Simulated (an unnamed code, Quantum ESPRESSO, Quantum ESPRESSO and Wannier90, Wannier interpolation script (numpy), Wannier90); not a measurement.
**free-standing square Pd monolayer, spacing 2.603 A: intrinsic Hall effects**

Wanted: a Wannier model of free-standing square Pd monolayer, spacing 2.603 A with spin–orbit coupling, checked against the run, and its Hall response.

Method: PBE, plane waves, spinors with spin–orbit coupling; Wannier interpolation, in Quantum ESPRESSO and Wannier90.

In doubt: a PseudoDojo file used here is known to give poor structures and forces, which bears on pressures, cells, forces and phonons.

## (1) Starting point

The cell holds 1 atom: 1 Pd. Its edges and angles: a = 2.603 Å, b = 2.603 Å, c = 14.000 Å, α = 90.0°, β = 90.0°, γ = 90.0°. model lattice. Vacuum lies along c.

 

## (2) SCF on spinors

Without spin–orbit coupling the anomalous Hall conductivity of a collinear magnet vanishes, so the run uses two-component states. It also sets the energy scale for the windows of the Wannier step. With the coupling on, the direction of the moments lowers the symmetry and decides which components may be finite.

Starting order: parallel moments, majority spin along (0.00, 0.00, 1.00).

Input file scf.in:

```
&control
  calculation = 'scf', prefix = 'w', outdir = './tmp', pseudo_dir = './pseudo'
/
&system
  ibrav = 0, nat = 1, ntyp = 1
  ecutwfc = 70
  occupations = 'smearing', smearing = 'fd', degauss = 0.003675
  nbnd = 29
  noncolin = .true., lspinorb = .true.
  starting_magnetization(1) = 0.050, angle1(1) = 0.0000, angle2(1) = 0.0000
/
&electrons
  conv_thr = 1e-09, mixing_beta = 0.4, mixing_mode = 'plain', electron_maxstep = 100
/
CELL_PARAMETERS angstrom
 2.60300000 0.00000000 0.00000000
 0.00000000 2.60300000 0.00000000
 0.00000000 0.00000000 14.00000000
ATOMIC_SPECIES
 Pd 1.0 Pd.upf
ATOMIC_POSITIONS crystal
 Pd 0.00000000 0.00000000 0.50000000
K_POINTS automatic
 8 8 1 0 0 0
```

Run with:

```bash
$ OMP_NUM_THREADS=1 mpirun -n 2 pw.x -nk 2 -in scf.in > scf.out
```

The log of the run:

```text
[excerpt: banner, timings and solver notes left out]
Program PWSCF v.7.5 starts
     bravais-lattice index     =            0
     lattice parameter (alat)  =       4.9190  a.u.
     unit-cell volume          =     640.1371 (a.u.)^3
     number of atoms/cell      =            1
     number of atomic types    =            1
     number of electrons       =        18.00
     number of Kohn-Sham states=           29
     kinetic-energy cutoff     =      70.0000  Ry
     charge density cutoff     =     280.0000  Ry
     scf convergence threshold =      1.0E-09
     mixing beta               =       0.4000
     number of iterations used =            8  plain     mixing
     Exchange-correlation= PBE
                           (   1   4   3   4   0   0   0)
     Noncollinear calculation with spin-orbit
     celldm(1)=   4.918957  celldm(2)=   0.000000  celldm(3)=   0.000000
     celldm(4)=   0.000000  celldm(5)=   0.000000  celldm(6)=   0.000000
     crystal axes: (cart. coord. in units of alat)
               a(1) = (   1.000000   0.000000   0.000000 )
               a(2) = (   0.000000   1.000000   0.000000 )
               a(3) = (   0.000000   0.000000   5.378410 )
     reciprocal axes: (cart. coord. in units 2 pi/alat)
               b(1) = (  1.000000  0.000000  0.000000 )
               b(2) = (  0.000000  1.000000  0.000000 )
               b(3) = (  0.000000  0.000000  0.185929 )
     PseudoPot. # 1 for Pd read from file:
     ./pseudo/Pd.upf
     Pseudo is Norm-conserving + core correction, Zval = 18.0
     Generated using ONCVPSP code by D. R. Hamann
     atomic species   valence    mass     pseudopotential
     Pd               18.00     1.00000     Pd( 1.00)
     16 Sym. Ops., with inversion, found
   Cartesian axes
     site n.     atom                  positions (alat units)
         1        Pd     tau(   1) = (   0.0000000   0.0000000   2.6892048  )
     number of k points=    15  Fermi-Dirac smearing, width (Ry)=  0.0037
                       cart. coord. in units 2pi/alat
        k(    1) = (   0.0000000   0.0000000   0.0000000), wk =   0.0156250
        k(    2) = (   0.0000000   0.1250000   0.0000000), wk =   0.0625000
        k(    3) = (   0.0000000   0.2500000   0.0000000), wk =   0.0625000
        k(    4) = (   0.0000000   0.3750000   0.0000000), wk =   0.0625000
        k(    5) = (   0.0000000  -0.5000000   0.0000000), wk =   0.0312500
        k(    6) = (   0.1250000   0.1250000   0.0000000), wk =   0.0625000
        k(    7) = (   0.1250000   0.2500000   0.0000000), wk =   0.1250000
        k(    8) = (   0.1250000   0.3750000   0.0000000), wk =   0.1250000
[... cut ...]
          k = 0.2500-0.5000 0.0000 (  6308 PWs)   bands (ev):
   -85.2357 -84.9728 -54.1089 -53.9693 -49.9277 -49.6552 -49.3688 -49.2716
    -4.9347  -4.6999  -4.2912  -4.0410  -3.3590  -3.2599  -2.9403  -2.7322
    -2.0518  -1.8971   3.4556   3.5212   4.7989   4.9081   7.6961   7.7371
     9.2079   9.2278  10.2969  10.2988  10.5161
          k = 0.3750 0.3750 0.0000 (  6310 PWs)   bands (ev):
   -85.2278 -84.9648 -54.1275 -53.9865 -49.9616 -49.6797 -49.3891 -49.2806
    -5.4715  -5.2401  -3.9574  -3.6983  -3.6811  -3.4111  -2.2752  -2.1299
    -1.8206  -1.6210   2.6953   2.7695   7.7271   7.7583   8.1247   8.1938
     9.7069   9.7074  11.1510  11.1574  11.2331
          k = 0.3750-0.5000 0.0000 (  6312 PWs)   bands (ev):
   -85.2222 -84.9592 -54.1421 -54.0000 -49.9883 -49.7073 -49.3918 -49.2825
    -5.7397  -5.5095  -4.0922  -3.8295  -3.6993  -3.4300  -2.1810  -2.0320
    -1.2354  -1.0308   5.2223   5.2873   5.6352   5.7139   9.6288   9.6682
    10.4327  10.4456  11.8874  11.8926  11.9973
          k =-0.5000-0.5000 0.0000 (  6300 PWs)   bands (ev):
   -85.2166 -84.9535 -54.1564 -54.0131 -50.0142 -49.7328 -49.3964 -49.2852
    -6.0304  -5.8029  -4.0669  -3.8683  -3.8022  -3.5976  -2.0319  -1.8813
    -0.4587  -0.2331   6.0473   6.1030   6.5469   6.6014  10.9707  11.0668
    11.2902  11.3310  11.4385  11.4409  11.6466
     the Fermi energy is    -1.7911 ev
!    total energy              =    -270.85469973 Ry
     estimated scf accuracy    <          2.4E-10 Ry
     smearing contrib. (-TS)   =      -0.00139876 Ry
     internal energy E=F+TS    =    -270.85330098 Ry
     The total energy is F=E-TS. E is the sum of the following terms:
     one-electron contribution =    -682.68804610 Ry
     hartree contribution      =     339.99161080 Ry
     xc contribution           =     -42.23908169 Ry
     ewald contribution        =     114.08221602 Ry
     total magnetization       =     0.00     0.00     0.34 Bohr mag/cell
     absolute magnetization    =     0.35 Bohr mag/cell
     convergence has been achieved in  13 iterations
     XML data file, charge density, pseudopotentials, collected wavefunctions
     Called by init_run:
     Called by electrons:
     Called by c_bands:
     Called by *egterg:
     Called by h_psi:
                                        0.00s GPU  (     385 calls)
     General routines
     Parallel routines
=------------------------------------------------------------------------------=
   JOB DONE.
=------------------------------------------------------------------------------=
=------------------------------------------------------------------------------=
   JOB DONE.
=------------------------------------------------------------------------------=
```

It took 52 s on 2 MPI ranks of Arm Neoverse V2, shared host.

Numbers from this step:

```
Fermi energy           : -1.791 eV
magnetization          : 0, 0, 0.34 μB
absolute magnetization : 0.35 μB
```

Spin moment in the sphere by atom:

| atom | x (μB) | y (μB) | z (μB) | size |
| --- | --- | --- | --- | --- |
| Pd1 | 0.000 | 0.000 | 0.327 | 0.327 |

The run ends ferromagnetic, in the typed pattern.

## (3) States along a path

A path that lies mostly off the mesh serves as the test of the interpolation.

Input file bands.in:

```
&control
  calculation = 'bands', prefix = 'w', outdir = './tmp', pseudo_dir = './pseudo', verbosity = 'low'
/
&system
  ibrav = 0, nat = 1, ntyp = 1
  ecutwfc = 70
  occupations = 'smearing', smearing = 'fd', degauss = 0.003675
  nbnd = 29
  noncolin = .true., lspinorb = .true.
  starting_magnetization(1) = 0.050, angle1(1) = 0.0000, angle2(1) = 0.0000
/
&electrons
  conv_thr = 1e-09, mixing_beta = 0.4, mixing_mode = 'plain', electron_maxstep = 100, diago_full_acc = .true.
/
CELL_PARAMETERS angstrom
 2.60300000 0.00000000 0.00000000
 0.00000000 2.60300000 0.00000000
 0.00000000 0.00000000 14.00000000
ATOMIC_SPECIES
 Pd 1.0 Pd.upf
ATOMIC_POSITIONS crystal
 Pd 0.00000000 0.00000000 0.50000000
K_POINTS crystal_b
4
 0.00000000 0.00000000 0.00000000 10
 0.00000000 0.50000000 0.00000000 10
 0.50000000 0.50000000 0.00000000 10
 0.00000000 0.00000000 0.00000000 10
```

Run with:

```bash
$ OMP_NUM_THREADS=1 mpirun -n 2 pw.x -nk 2 -in bands.in > bands.out
```

The log of the run:

```text
[excerpt: banner, timings and solver notes left out]
[banner, memory and clock lines left out]
     bravais-lattice index     =            0
     lattice parameter (alat)  =       4.9190  a.u.
     unit-cell volume          =     640.1371 (a.u.)^3
     number of atoms/cell      =            1
     number of atomic types    =            1
     number of electrons       =        18.00
     number of Kohn-Sham states=           29
     kinetic-energy cutoff     =      70.0000  Ry
     charge density cutoff     =     280.0000  Ry
     Exchange-correlation= PBE
[...]
-2.0279  -1.9197  -1.6164  -1.3896   0.6592   0.6925   3.7108   3.7109
     4.7886   4.7889   5.3596   5.3659   8.2684
          k = 0.0000 0.0000 0.0000 (  6407 PWs)   bands (ev):
   -85.2936 -85.0310 -53.9565 -53.8297 -49.6371 -49.3521 -49.3357 -49.2442
    -6.1314  -6.0543  -5.9679  -5.7931  -3.2251  -3.1257  -2.1970  -2.0474
    -1.8980  -1.8454  -1.5228  -1.3046   0.4187   0.4389   3.6035   3.6036
     4.6628   4.6638   5.2558   5.2623   8.1409
     XML data file, pseudopotentials, collected wavefunctions
                                        0.00s GPU  (     994 calls)
                                        0.00s GPU  (     994 calls)
```

Wall time 65 s (2 MPI ranks).

## (4) States on the Wannier mesh

This interface needs every point of a uniform mesh, without symmetry, and many empty states for the outer window.

Input file nscf.in:

```
&control
  calculation = 'nscf', prefix = 'w', outdir = './tmp', pseudo_dir = './pseudo', verbosity = 'low'
/
&system
  ibrav = 0, nat = 1, ntyp = 1
  ecutwfc = 70
  occupations = 'smearing', smearing = 'fd', degauss = 0.003675
  nbnd = 89
  noncolin = .true., lspinorb = .true.
  starting_magnetization(1) = 0.050, angle1(1) = 0.0000, angle2(1) = 0.0000
  nosym = .true., noinv = .true.
/
&electrons
  conv_thr = 1e-09, mixing_beta = 0.4, mixing_mode = 'plain', electron_maxstep = 100, diago_full_acc = .true.
/
CELL_PARAMETERS angstrom
 2.60300000 0.00000000 0.00000000
 0.00000000 2.60300000 0.00000000
 0.00000000 0.00000000 14.00000000
ATOMIC_SPECIES
 Pd 1.0 Pd.upf
ATOMIC_POSITIONS crystal
 Pd 0.00000000 0.00000000 0.50000000
K_POINTS crystal
25
 0.0000000000 0.0000000000 0.0000000000 0.04000000
 0.0000000000 0.2000000000 0.0000000000 0.04000000
 0.0000000000 0.4000000000 0.0000000000 0.04000000
 ... (the rest of the uniform mesh)
```

Run with:

```bash
$ OMP_NUM_THREADS=1 mpirun -n 2 pw.x -nk 2 -in nscf.in > nscf.out
```

The log of the run:

```text
[excerpt: banner, timings and solver notes left out]
[banner, memory and clock lines left out]
     bravais-lattice index     =            0
     lattice parameter (alat)  =       4.9190  a.u.
     unit-cell volume          =     640.1371 (a.u.)^3
     number of atoms/cell      =            1
     number of atomic types    =            1
     number of electrons       =        18.00
     number of Kohn-Sham states=           89
     kinetic-energy cutoff     =      70.0000  Ry
     charge density cutoff     =     280.0000  Ry
[...]
21.9491  21.9592  22.3012  22.3062  23.3503  23.3618  23.3746  23.3833
    23.4619  23.4656  23.7754  23.7882  26.0998  26.1554  27.2757  27.3087
    27.6833  27.7182  28.0289  28.0455  28.3898  28.4336  28.9276  28.9343
    29.2252  29.2400  30.2657  30.2854  30.8471  30.8641  31.6904  31.6949
    31.9542
     the Fermi energy is    -1.7208 ev
     (compare with:    -1.7911 eV, computed in scf)
     XML data file, pseudopotentials, collected wavefunctions
                                        0.00s GPU  (     753 calls)
                                        0.00s GPU  (     753 calls)
```

Run time: 3.7 min. Hardware: 2 MPI ranks.

## (5) The interface to Wannier90

Overlaps between neighbouring points give spreads and the position operator; the spin matrices serve the spin current.

Input file pw2wan.in:

```
&inputpp
  outdir = './tmp', prefix = 'w', seedname = 'w'
  write_mmn = .true., write_amn = .true., write_spn = .true., spn_formatted = .true.
/
```

Run with:

```bash
$ OMP_NUM_THREADS=1 mpirun -n 2 pw2wannier90.x -in pw2wan.in > pw2wannier90.out
```

The log of the run:

```text
[excerpt: banner, timings and solver notes left out]
[banner, memory and clock lines left out]
     Reading nscf_save data
     ./tmp/w.save/
     IMPORTANT: XC functional enforced from input :
     Exchange-correlation= PBE
                           (   1   4   3   4   0   0   0)
     Any further DFT definition will be discarded
     Please, verify this is what you really want
     Reading collected, re-writing distributed wavefunctions
      Spin CASE ( non-collinear )
  Wannier mode is: standalone
  -----------------
  *** Reading nnkp
  -----------------
[...]
0.000000    0.000000    2.689205  1  1  1    1.000000
[... cut ...]
  *** Compute  A projections
  Number of local k points =       25
  AMN calculated
  ---------------
  *** Compute  M
  ---------------
  Number of local k points =       25
  MMN calculated
  ------------------
  *** Compute  Spin
  ------------------
  Number of local k points =       25
  SPIN calculated
  *** Orbital terms are not computed
  *** SHC terms are not computed
  ----------------
  *** Write bands
  ----------------
  *** Plot info is not printed
  *** Parity info is not printed
  ------------
  *** Stop pp
  ------------
     Internal routines:
     Internal routines:
```

Run time: 30 s. Hardware: 2 MPI ranks; 60 s of CPU time.

## (6) Wannier90

The subspace is chosen for smoothness across the zone with the frozen states kept; with no localisation steps the functions are the projections of the trial orbitals on that subspace.

Input file w.win:

```
num_wann = 18
num_bands = 81
exclude_bands = 1-8
dis_win_max = 27.65
dis_froz_max = 1.21
dis_num_iter = 100
dis_conv_tol = 1e-7
dis_mix_ratio = 0.8
num_iter = 0
conv_tol = 1e-6
conv_window = 4
num_print_cycles = 50
guiding_centres = true
spinors = true
spn_formatted = true
write_u_matrices = true
begin projections
f=0.000000,0.000000,0.500000:s;p;d
end projections
begin unit_cell_cart
ang
 2.60300000 0.00000000 0.00000000
 0.00000000 2.60300000 0.00000000
 0.00000000 0.00000000 14.00000000
end unit_cell_cart
begin atoms_frac
Pd 0.00000000 0.00000000 0.50000000
end atoms_frac
mp_grid = 5 5 1
begin kpoints
 0.0000000000 0.0000000000 0.0000000000
 0.0000000000 0.2000000000 0.0000000000
 0.0000000000 0.4000000000 0.0000000000
 ... (the rest of the uniform mesh)
end kpoints
```

Run with:

```bash
$ OMP_NUM_THREADS=1 mpirun -n 2 wannier90.x w > wannier90.out
```

The log of the run:

```text
[excerpt: banners, tables of k-points and intermediate centres left out]
                                    SYSTEM
                                    ------
                              Lattice Vectors (Ang)
                    a_1     2.603000   0.000000   0.000000
                    a_2     0.000000   2.603000   0.000000
                    a_3     0.000000   0.000000  14.000000
                   Unit Cell Volume:      94.85853  (Ang^3)
                        Reciprocal-Space Vectors (Ang^-1)
                    b_1     2.413825   0.000000   0.000000
                    b_2     0.000000   2.413825   0.000000
                    b_3     0.000000   0.000000   0.448799
 *----------------------------------------------------------------------------*
 |   Site       Fractional Coordinate          Cartesian Coordinate (Ang)     |
 +----------------------------------------------------------------------------+
 | pd   1   0.00000   0.00000   0.50000   |    0.00000   0.00000   7.00000    |
 *----------------------------------------------------------------------------*
                                ------------
                                K-POINT GRID
                                ------------
[... cut ...]
 Final State
  WF centre and spread    1  (  0.000000,  0.000000,  7.000000 )     2.10444472
  WF centre and spread    2  (  0.000000,  0.000000,  7.000000 )     2.11485903
  WF centre and spread    3  (  0.000000, -0.000000,  7.000000 )     2.42967590
  WF centre and spread    4  ( -0.000000, -0.000000,  7.000000 )     2.43944357
  WF centre and spread    5  (  0.000000,  0.000000,  7.000000 )     2.52331830
  WF centre and spread    6  (  0.000000,  0.000000,  7.000000 )     2.53717976
  WF centre and spread    7  (  0.000000,  0.000000,  7.000000 )     2.52331830
  WF centre and spread    8  ( -0.000000,  0.000000,  7.000000 )     2.53717976
  WF centre and spread    9  (  0.000000,  0.000000,  7.000000 )     0.75964922
  WF centre and spread   10  (  0.000000,  0.000000,  7.000000 )     0.76468210
  WF centre and spread   11  ( -0.000000,  0.000000,  7.000000 )     0.75618921
  WF centre and spread   12  ( -0.000000,  0.000000,  7.000000 )     0.76570515
  WF centre and spread   13  (  0.000000, -0.000000,  7.000000 )     0.75618921
  WF centre and spread   14  (  0.000000,  0.000000,  7.000000 )     0.76570515
  WF centre and spread   15  ( -0.000000,  0.000000,  7.000000 )     0.66784196
  WF centre and spread   16  (  0.000000,  0.000000,  7.000000 )     0.66952025
  WF centre and spread   17  (  0.000000, -0.000000,  7.000000 )     0.72447216
  WF centre and spread   18  (  0.000000, -0.000000,  7.000000 )     0.73049012
  Sum of centres and spreads (  0.000000, -0.000000,126.000000 )    26.56986389
         Spreads (Ang^2)       Omega I      =    16.601670613
        ================       Omega D      =     0.001018561
                               Omega OD     =     9.967174719
    Final Spread (Ang^2)       Omega Total  =    26.569863892
 Writing checkpoint file w.chk... done
 *---------------------------------------------------------------------------*
 |                               PLOTTING                                    |
 *---------------------------------------------------------------------------*
 *===========================================================================*
 *===========================================================================*
 All done: wannier90 exiting
```

Wannier90's subspace iteration was stopped at its cap, which is common practice; the check of the interpolation is the first test of the model.

This step gave:

- gauge-invariant spread: 16.60 Å²
- diagonal spread: 0.001019 Å²
- off-diagonal spread: 9.967 Å²
- total spread: 26.57 Å²

(Continued in part 2 of 3.)

[Logs and program files are shortened in this print: banners, set-up blocks, solver, clock and traceback lines can be left out without a mark of their own.]

[Logs are printed without paths, hosts, clocks, repeated set-up lines and the standing remarks that a program may print on its own settings, such as how far it seeks lower states.]

[Hosts, paths, dates, database ids (printed as entryN), source tags and the programs' standing remarks are cut or masked in the printed files.]

[Where a cell is said to come from a database of computed structures, the database is the Materials Project.]

[Lattice constants of own cells that a recipe calls measured were typed without a cited source.]
